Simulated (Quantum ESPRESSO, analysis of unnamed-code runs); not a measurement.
# SiC (F-43m):H_C (+1), modes by finite differences (Quantum ESPRESSO)

Aim: the highest vibrational modes at H_C in SiC (F-43m), charge +1, from forces under small displacements. Model: a cell of 54 host atoms with 1 C taken out and 1 H put in.

Calculated with Quantum ESPRESSO 7.5; Quantum ESPRESSO plane-wave DFT, LDA, GBRV 1.5 LDA potentials; relaxation and finite-displacement force constants of a defect supercell.

### Step 1. The starting structure

The cell holds 54 atoms: 27 Si, 26 C and 1 H. Cell: a = 9.182 Å, b = 9.182 Å, c = 9.182 Å, α = 60.0°, β = 60.0°, γ = 60.0°. It derives from SiC. Nearest the centre at fractional (0.417, 0.417, 0.417): H28 at 0.01 Å, Si33 at 1.85 Å, Si29 at 1.86 Å, Si27 at 1.87 Å, Si45 at 1.87 Å, C34 at 3.03 Å, C16 at 3.04 Å, C26 at 3.06 Å. The cell carries charge +1.

The host's cell was relaxed beforehand at this level; the supercell's shortest repeat is 9.2 Å, and it is sampled at the zone centre.

### Step 2. Relaxation

Harmonic modes want a structure without forces; the start is slightly displaced and has no symmetry.

pw.in

```
&CONTROL
  calculation = 'relax'
  prefix = 'pwscf'
  outdir = './tmp'
  pseudo_dir = './pseudo'
  tprnfor = .true.
  disk_io = 'low'
  nstep = 90
  forc_conv_thr = 0.00047
  etot_conv_thr = 0.0001
/
&SYSTEM
  ibrav = 0
  nat = 54
  ntyp = 3
  ecutwfc = 45
  ecutrho = 360
  nbnd = 114
  occupations = 'smearing'
  smearing = 'fd'
  degauss = 0.00073499
  tot_charge = 1
  nosym = .true.
/
&ELECTRONS
  conv_thr = 5d-08
  electron_maxstep = 100
  mixing_beta = 0.5
/
&IONS
  ion_dynamics = 'bfgs'
/
ATOMIC_SPECIES
Si    28.0850 si_lda_v1.uspp.F.UPF
C     12.0110 c_lda_v1.2.uspp.F.UPF
H      1.0080 h_lda_v1.4.uspp.F.UPF
CELL_PARAMETERS angstrom
   0.0000000000    6.4926495707    6.4926495707
   6.4926495707    0.0000000000    6.4926495707
   6.4926495707    6.4926495707    0.0000000000
ATOMIC_POSITIONS crystal
Si     0.0000270046   -0.0006603466    0.0006631887
C      0.0826913857    0.0816842751    0.0829248529
Si     0.0009101043   -0.0020472514    0.3355195348
C      0.0850281776    0.0824630069    0.4161035069
Si    -0.0012303923    0.0011628116    0.6657473941
C      0.0804487635    0.0851606713    0.7497790244
Si    -0.0014208953    0.3304992592   -0.0015583300
C      0.0824541572    0.4181725462    0.0812843217
Si    -0.0033042463    0.3308230973    0.3362057121
C      0.0840304689    0.4162313094    0.4158574791
Si     0.0000853235    0.3309873324    0.6654775874
C      0.0845603376    0.4135740111    0.7512239950
Si     0.0003850252    0.6649333466    0.0016581851
C      0.0836636467    0.7498170420    0.0832582258
Si     0.0030727280    0.6667332351    0.3304365125
C      0.0862511114    0.7473579661    0.4157343246
Si     0.0039323083    0.6644954107    0.6673559305
C      0.0854709368    0.7491947253    0.7480345517
Si     0.3342634333   -0.0010837752    0.0006476310
C      0.4167771140    0.0816619002    0.0865463118
Si     0.3327105008    0.0009168614    0.3328857841
C      0.4171422394    0.0824044881    0.4148527306
Si     0.3320891537   -0.0018135731    0.6705566583
C      0.4160303232    0.0793665796    0.7521308876
Si     0.3352080278    0.3343627267   -0.0020994569
C      0.4150665573    0.4174152533    0.0841774799
Si     0.3348878218    0.3307899767    0.3352986623
H      0.4172852497    0.4157690671    0.4168626719
Si     0.3322610003    0.3343790483    0.6651651650
C      0.4192805427    0.4155616242    0.7500802346
Si     0.3337407037    0.6654740940    0.0011367936
C      0.4161189586    0.7518954992    0.0838685668
Si     0.3332748470    0.6628248868    0.3341927563
C      0.4176265111    0.7469610484    0.4150033878
Si     0.3347760964    0.6633023695    0.6704099758
C      0.4181941950    0.7496114827    0.7489470174
Si     0.6674440134    0.0008455568   -0.0012531086
C      0.7481139078    0.0850364926    0.0828313192
Si     0.6657079683    0.0015590059    0.3318558508
C      0.7523366067    0.0814420285    0.4165758305
Si     0.6657437638    0.0006488780    0.6662241139
C      0.7514198887    0.0827517152    0.7459662151
Si     0.6680864404    0.3278795444    0.0005361501
C      0.7490490272    0.4194173464    0.0823309502
Si     0.6661830767    0.3367028378    0.3302663661
C      0.7479421787    0.4180916579    0.4185724586
Si     0.6669939230    0.3355441474    0.6640865112
C      0.7496516119    0.4151822982    0.7502301226
Si     0.6673660159    0.6688715308   -0.0036512839
C      0.7513091733    0.7487216106    0.0842557335
Si     0.6664442851    0.6655947437    0.3328009724
C      0.7492108603    0.7500962291    0.4165888255
Si     0.6692377892    0.6679169214    0.6622314841
C      0.7499474010    0.7508319257    0.7476173210
K_POINTS gamma
```

Started as:

```console
> OMP_NUM_THREADS=1 mpirun -n 4 pw.x -in pw.in > pw.out
```

The log of the run:

```text
[shortened: banners, details of potentials and solvers, and blank lines are left out]
     gamma-point specific algorithms are used
     bravais-lattice index     =            0
     lattice parameter (alat)  =      17.3515  a.u.
     unit-cell volume          =    3693.9625 (a.u.)^3
     number of atoms/cell      =           54
     number of atomic types    =            3
     number of electrons       =       212.00
     number of Kohn-Sham states=          114
     kinetic-energy cutoff     =      45.0000  Ry
     charge density cutoff     =     360.0000  Ry
     scf convergence threshold =      5.0E-08
     mixing beta               =       0.5000
     number of iterations used =            8  plain     mixing
     energy convergence thresh.=      1.0E-04
     force convergence thresh. =      4.7E-04
     Exchange-correlation=  SLA  PZ   NOGX NOGC
                           (   1   1   0   0   0   0   0)
     nstep                     =           90
     crystal axes: (cart. coord. in units of alat)
               a(1) = (   0.000000   0.707107   0.707107 )
               a(2) = (   0.707107   0.000000   0.707107 )
               a(3) = (   0.707107   0.707107   0.000000 )
     PseudoPot. # 1 for Si read from file:
     si_lda_v1.uspp.F.UPF
     Pseudo is Ultrasoft + core correction, Zval =  4.0
[...]
PseudoPot. # 2 for C  read from file:
     c_lda_v1.2.uspp.F.UPF
     Pseudo is Ultrasoft + core correction, Zval =  4.0
     PseudoPot. # 3 for H  read from file:
     h_lda_v1.4.uspp.F.UPF
     Pseudo is Ultrasoft, Zval =  1.0
     atomic species   valence    mass     pseudopotential
     Si                4.00    28.08500     Si( 1.00)
     C                 4.00    12.01100     C ( 1.00)
     H                 1.00     1.00800     H ( 1.00)
     No symmetry found
     site n.     atom                  positions (alat units)
         1        Si     tau(   1) = (   0.0000020   0.0004880  -0.0004478  )
         2        C      tau(   2) = (   0.1163962   0.1171084   0.1162311  )
         3        Si     tau(   3) = (   0.2358005   0.2378917  -0.0008041  )
         4        C      tau(   4) = (   0.3525398   0.3543536   0.1184342  )
[...]
number of k points=     1  Fermi-Dirac smearing, width (Ry)=  0.0007
                       cart. coord. in units 2pi/alat
        k(    1) = (   0.0000000   0.0000000   0.0000000), wk =   2.0000000
     Dense  grid:   212896 G-vectors     FFT dimensions: ( 108, 108, 108)
     Smooth grid:    75271 G-vectors     FFT dimensions: (  75,  75,  75)
     starting charge     212.9828, renormalised to     212.0000
     Self-consistent Calculation
     iteration #  1     ecut=    45.00 Ry     beta= 0.50
     total energy              =    -557.90723964 Ry
     estimated scf accuracy    <      14.02032198 Ry
     iteration #  2     ecut=    45.00 Ry     beta= 0.50
     total energy              =    -560.95212741 Ry
     estimated scf accuracy    <       1.65039192 Ry
     iteration #  3     ecut=    45.00 Ry     beta= 0.50
     total energy              =    -561.24030917 Ry
     estimated scf accuracy    <       1.17116152 Ry
[...]
estimated scf accuracy    <       0.03453930 Ry
[... 658 further cycles ...]
     iteration #  4     ecut=    45.00 Ry     beta= 0.50
     total energy              =    -561.62972012 Ry
     estimated scf accuracy    <       0.00000003 Ry
     iteration #  5     ecut=    45.00 Ry     beta= 0.50
     total energy              =    -561.62972013 Ry
     estimated scf accuracy    <          4.8E-09 Ry
     iteration #  6     ecut=    45.00 Ry     beta= 0.50
     End of self-consistent calculation
          k = 0.0000 0.0000 0.0000 (  9442 PWs)   bands (ev):
    -6.0239  -4.0638  -4.0103  -4.0047  -3.9324  -3.9223  -3.9199  -3.8787
    -3.6175  -3.2838  -3.2485  -3.1975  -3.1959  -3.1858  -2.6944  -1.3532
    -1.3287  -1.2768  -1.2721  -1.2467  -1.2385  -1.2170  -1.2146  -1.1563
    -1.1442  -1.1332   1.0505   2.0095   2.3015   2.3074   2.3088   2.3120
[...]
the Fermi energy is     9.9828 ev
!    total energy              =    -561.62972013 Ry
     estimated scf accuracy    <          3.9E-10 Ry
     smearing contrib. (-TS)   =      -0.00000000 Ry
     internal energy E=F+TS    =    -561.62972013 Ry
     The total energy is F=E-TS. E is the sum of the following terms:
     one-electron contribution =     139.97088801 Ry
     hartree contribution      =      66.71714947 Ry
     xc contribution           =    -216.22244627 Ry
     ewald contribution        =    -552.09531133 Ry
     convergence has been achieved in   6 iterations
     Forces acting on atoms (cartesian axes, Ry/au):
     atom    1 type  1   force =     0.00016341    0.00028777    0.00005942
     atom    2 type  2   force =     0.00019993   -0.00001680    0.00008201
     atom    3 type  1   force =     0.00009431    0.00024338   -0.00023472
     atom    4 type  2   force =     0.00004595    0.00015354   -0.00010098
[...]
Total force =     0.002339     Total SCF correction =     0.000040
     Energy error            =      1.5E-05 Ry
     Gradient error          =      6.2E-04 Ry/Bohr
     number of scf cycles    =  72
     number of bfgs steps    =  70
     energy             old  =    -561.6297054453 Ry
     energy             new  =    -561.6297201274 Ry
     CASE: energy            _new < energy            _old
     new trust radius        =       0.0086233481 bohr
     new conv_thr            =       0.0000000005 Ry
ATOMIC_POSITIONS (crystal)
Si               0.0041263430        0.0032617386       -0.0049471222
C                0.0870665395        0.0861175993        0.0799661006
Si               0.0045509649        0.0036672299        0.3288389524
C                0.0870469477        0.0861895639        0.4127486007
[...]
Self-consistent Calculation
     iteration #  1     ecut=    45.00 Ry     beta= 0.50
     total energy              =    -561.62973281 Ry
     estimated scf accuracy    <       0.00001935 Ry
     iteration #  2     ecut=    45.00 Ry     beta= 0.50
     total energy              =    -561.62973426 Ry
     estimated scf accuracy    <       0.00000299 Ry
     iteration #  3     ecut=    45.00 Ry     beta= 0.50
     total energy              =    -561.62973478 Ry
     estimated scf accuracy    <       0.00000110 Ry
[...]
estimated scf accuracy    <       0.00000005 Ry
     iteration #  5     ecut=    45.00 Ry     beta= 0.50
     total energy              =    -561.62973497 Ry
     estimated scf accuracy    <       0.00000001 Ry
     iteration #  6     ecut=    45.00 Ry     beta= 0.50
     total energy              =    -561.62973497 Ry
     estimated scf accuracy    <          9.1E-10 Ry
     iteration #  7     ecut=    45.00 Ry     beta= 0.50
     End of self-consistent calculation
          k = 0.0000 0.0000 0.0000 (  9442 PWs)   bands (ev):
    -6.0240  -4.0640  -4.0099  -4.0047  -3.9335  -3.9230  -3.9198  -3.8787
    -3.6174  -3.2844  -3.2485  -3.1974  -3.1961  -3.1855  -2.6942  -1.3536
    -1.3297  -1.2771  -1.2717  -1.2469  -1.2384  -1.2167  -1.2155  -1.1562
    -1.1437  -1.1328   1.0523   2.0074   2.3011   2.3067   2.3085   2.3118
[...]
the Fermi energy is     9.9829 ev
!    total energy              =    -561.62973497 Ry
     estimated scf accuracy    <          1.2E-10 Ry
     smearing contrib. (-TS)   =      -0.00000000 Ry
     internal energy E=F+TS    =    -561.62973497 Ry
     The total energy is F=E-TS. E is the sum of the following terms:
     one-electron contribution =     139.95718473 Ry
     hartree contribution      =      66.72357722 Ry
     xc contribution           =    -216.22203257 Ry
     ewald contribution        =    -552.08846435 Ry
     convergence has been achieved in   7 iterations
     Forces acting on atoms (cartesian axes, Ry/au):
     atom    1 type  1   force =    -0.00003437    0.00004964   -0.00008534
     atom    2 type  2   force =    -0.00006422   -0.00023120    0.00003008
     atom    3 type  1   force =    -0.00000964    0.00002031   -0.00006879
     atom    4 type  2   force =     0.00000514    0.00010017    0.00002578
[...]
Total force =     0.001929     Total SCF correction =     0.000018
     Energy error            =      1.5E-05 Ry
     Gradient error          =      4.5E-04 Ry/Bohr
     bfgs converged in  73 scf cycles and  71 bfgs steps
     (criteria: energy <  1.0E-04 Ry, force <  4.7E-04 Ry/Bohr)
     End of BFGS Geometry Optimization
     Final energy             =    -561.6297349681 Ry
Begin final coordinates
ATOMIC_POSITIONS (crystal)
Si               0.0041263430        0.0032617386       -0.0049471222
C                0.0870665395        0.0861175993        0.0799661006
Si               0.0045509649        0.0036672299        0.3288389524
C                0.0870469477        0.0861895639        0.4127486007
[...]
End final coordinates
   JOB DONE.
```

The job ended after 20 min (4 MPI ranks of Arm Neoverse V1, shared host; peak memory 1.3 GiB).

Relaxation path (22 of 73):

| step | energy less that of the first step (eV) |
| --- | --- |
| 0 | 0.0000 |
| 3 | -1.0884 |
| 7 | -1.4434 |
| 10 | -1.5164 |
| 14 | -1.6017 |
| 17 | -1.6133 |
| 21 | -1.6321 |
| 24 | -1.6480 |
| 27 | -1.7395 |
| 31 | -2.0184 |
| 34 | -2.4641 |
| 38 | -2.7425 |
| 41 | -2.8555 |
| 45 | -2.9687 |
| 48 | -3.0152 |
| 51 | -3.0234 |
| 55 | -3.0320 |
| 58 | -3.0591 |
| 62 | -3.0753 |
| 65 | -3.0792 |
| 69 | -3.0815 |
| 72 | -3.0821 |

The atoms that moved most (Å):

| atom | dx | dy | dz | length |
| --- | --- | --- | --- | --- |
| H28 | -0.001 | -0.005 | -1.697 | 1.697 |
| Si33 | 0.060 | -0.052 | 0.096 | 0.125 |
| Si29 | 0.020 | 0.040 | -0.094 | 0.104 |
| Si45 | -0.054 | 0.069 | 0.051 | 0.102 |
| Si27 | -0.024 | -0.044 | -0.084 | 0.098 |
| C12 | 0.063 | -0.029 | 0.043 | 0.082 |
| Si7 | 0.043 | 0.032 | 0.059 | 0.080 |
| C24 | -0.007 | 0.047 | 0.061 | 0.077 |

First to last step the energy falls by 3.082 eV; the largest move, 1.70 Å, is that of H28.

### Step 3. Displaced atoms

Forces at +u and −u give one row of force constants by a central difference; the threshold is tighter, since small differences of forces are read.

5 atoms, the light atom and those nearest to it (Si11, Si23, Si27, H28 and Si29) are moved by ±0.015 Å along x, y and z, one at a time: 30 runs. The first:

pw.in

```
&CONTROL
  calculation = 'scf'
  prefix = 'pwscf'
  outdir = './tmp'
  pseudo_dir = './pseudo'
  tprnfor = .true.
  disk_io = 'low'
/
&SYSTEM
  ibrav = 0
  nat = 54
  ntyp = 3
  ecutwfc = 45
  ecutrho = 360
  nbnd = 114
  occupations = 'smearing'
  smearing = 'fd'
  degauss = 0.00073499
  tot_charge = 1
  nosym = .true.
/
&ELECTRONS
  conv_thr = 1d-09
  electron_maxstep = 100
  mixing_beta = 0.5
  startingpot = 'file'
  startingwfc = 'file'
/
ATOMIC_SPECIES
Si    28.0850 si_lda_v1.uspp.F.UPF
C     12.0110 c_lda_v1.2.uspp.F.UPF
H      1.0080 h_lda_v1.4.uspp.F.UPF
CELL_PARAMETERS angstrom
   0.0000000000    6.4926495707    6.4926495707
   6.4926495707    0.0000000000    6.4926495707
   6.4926495707    6.4926495707    0.0000000000
ATOMIC_POSITIONS crystal
Si     0.0041263430    0.0032617386   -0.0049471222
C      0.0870665395    0.0861175993    0.0799661006
[... 24 atom lines left out ...]
Si     0.3268006107    0.3259227382    0.3365323673
H      0.2862503549    0.2853935006    0.5471590885
Si     0.3265513988    0.3256525448    0.6770154029
C      0.4188769740    0.4179720556    0.7451010155
[... 2 atom lines left out ...]
Si     0.3320368412    0.6788356033    0.3274357518
[... 11 atom lines left out ...]
Si     0.6796799785    0.3311338002    0.3274561053
[... 8 atom lines left out ...]
C      0.7528264097    0.7519724176    0.7474967557
K_POINTS gamma
```

The log of the run:

```text
[shortened: banners, details of potentials and solvers, and blank lines are left out]
[banner, memory and clock lines left out]
     gamma-point specific algorithms are used
     bravais-lattice index     =            0
     lattice parameter (alat)  =      17.3515  a.u.
     unit-cell volume          =    3693.9625 (a.u.)^3
     number of atoms/cell      =           54
     number of atomic types    =            3
     number of electrons       =       212.00
     number of Kohn-Sham states=          114
     kinetic-energy cutoff     =      45.0000  Ry
     charge density cutoff     =     360.0000  Ry
     scf convergence threshold =      1.0E-09
     mixing beta               =       0.5000
     number of iterations used =            8  plain     mixing
     Exchange-correlation=  SLA  PZ   NOGX NOGC
                           (   1   1   0   0   0   0   0)
     crystal axes: (cart. coord. in units of alat)
               a(1) = (   0.000000   0.707107   0.707107 )
[...]
The initial density is read from file :
     ./tmp/pwscf.save/charge-density
     Self-consistent Calculation
     iteration #  1     ecut=    45.00 Ry     beta= 0.50
     total energy              =    -561.62868467 Ry
     estimated scf accuracy    <       0.00245636 Ry
     iteration #  2     ecut=    45.00 Ry     beta= 0.50
[...]
total energy              =    -561.62951980 Ry
     estimated scf accuracy    <          2.4E-09 Ry
     iteration #  9     ecut=    45.00 Ry     beta= 0.50
[...]
k = 0.0000 0.0000 0.0000 (  9442 PWs)   bands (ev):
    -6.0237  -4.0577  -4.0132  -4.0032  -3.9344  -3.9234  -3.9231  -3.8786
[...]
the Fermi energy is     9.9832 ev
!    total energy              =    -561.62951980 Ry
     estimated scf accuracy    <          4.7E-10 Ry
[...]
convergence has been achieved in   9 iterations
     Forces acting on atoms (cartesian axes, Ry/au):
     atom    1 type  1   force =    -0.00097190   -0.00005183    0.00011528
[...]
Total force =     0.017252     Total SCF correction =     0.000035
```

Elapsed: 16 s, on 4 MPI ranks; peak memory 0.55 GiB; 63 s of CPU time.

Force on H28 when it is itself moved (eV/Å):

| move | Fx | Fy | Fz |
| --- | --- | --- | --- |
| −x | 0.1326 | 0.0601 | -0.0087 |
| +x | -0.1252 | -0.0501 | -0.0084 |
| −y | 0.0588 | 0.1339 | -0.0087 |
| +y | -0.0514 | -0.1239 | -0.0084 |
| −z | 0.0035 | 0.0049 | 0.0233 |
| +z | 0.0039 | 0.0051 | -0.0388 |

The 30 runs took 7.9 min together.

### Step 4. The modes

The force constants among the moved atoms are symmetrised, corrected on the diagonal by the sum over all atoms, weighted by the masses and diagonalised.

Frequencies (cm⁻¹): 297, 359, 411, 442, 443, 478, 482, 483, 505, 532, 540, 546, 801, 1153, 1822.

The highest, neighbours within 1.3 cm⁻¹ together:

| mode (cm⁻¹) | modes | mostly on | share |
| --- | --- | --- | --- |
| 1822 | 1 | H28 | 1.00 |
| 1153 | 1 | H28 | 1.00 |
| 801 | 1 | H28 | 0.80 |
| 546 | 1 | 4 Si atoms | 1.00 |
| 540 | 1 | 2 Si atoms | 0.97 |
| 532 | 1 | 4 Si atoms | 1.00 |
| 505 | 1 | 2 Si atoms | 0.98 |
| 482 | 2 | 4 Si atoms | 1.00 |

With one mass changed (modes that lie mostly on that atom and can be followed):

| atom | new mass (u) | mode (cm⁻¹) | with the new mass (cm⁻¹) | old over new |
| --- | --- | --- | --- | --- |
| H28 | 2.014 | 1822 | 1291 | 1.411 |
| H28 | 2.014 | 1153 | 816 | 1.412 |
| H28 | 2.014 | 801 | 641 | 1.250 |

### Step 5. What came out

- atoms displaced: 5
- highest modes: 1822, 1153, 801, 546 cm⁻¹
- highest mode lies on: H28, share 1.00

The highest mode lies at 1822 cm⁻¹, with a share of 1.00 on H28. In the relaxed cell the nearest neighbours of H28 are Si29 at 1.65 Å, Si27 at 1.65 Å and Si11 at 2.14 Å. A mass of 2.01 u on H28 moves the 1822 cm⁻¹ mode to 1291 cm⁻¹, a ratio of 1.411 against 1.414 for the atom alone on a fixed wall. The host's spectrum isn't part of this session; modes inside it are discrete here only because the other atoms are held. The runs told in this session's steps took 28 min of wall time together, on 4 MPI ranks. Limits: harmonic modes at zero temperature, one cell at the zone centre, and LDA's own bond lengths, which move frequencies by a few per cent; hydrogen in a bridge or a short hydrogen bond is strongly anharmonic, and modes on the outer displaced atoms depend on the cut.

[Logs are printed without paths, hosts, clocks, repeated set-up lines and the standing remarks that a program may print on its own settings, such as how far it seeks lower states.]

[Hosts, paths, dates, database ids (printed as entryN), source tags and the programs' standing remarks are cut or masked in the printed files.]
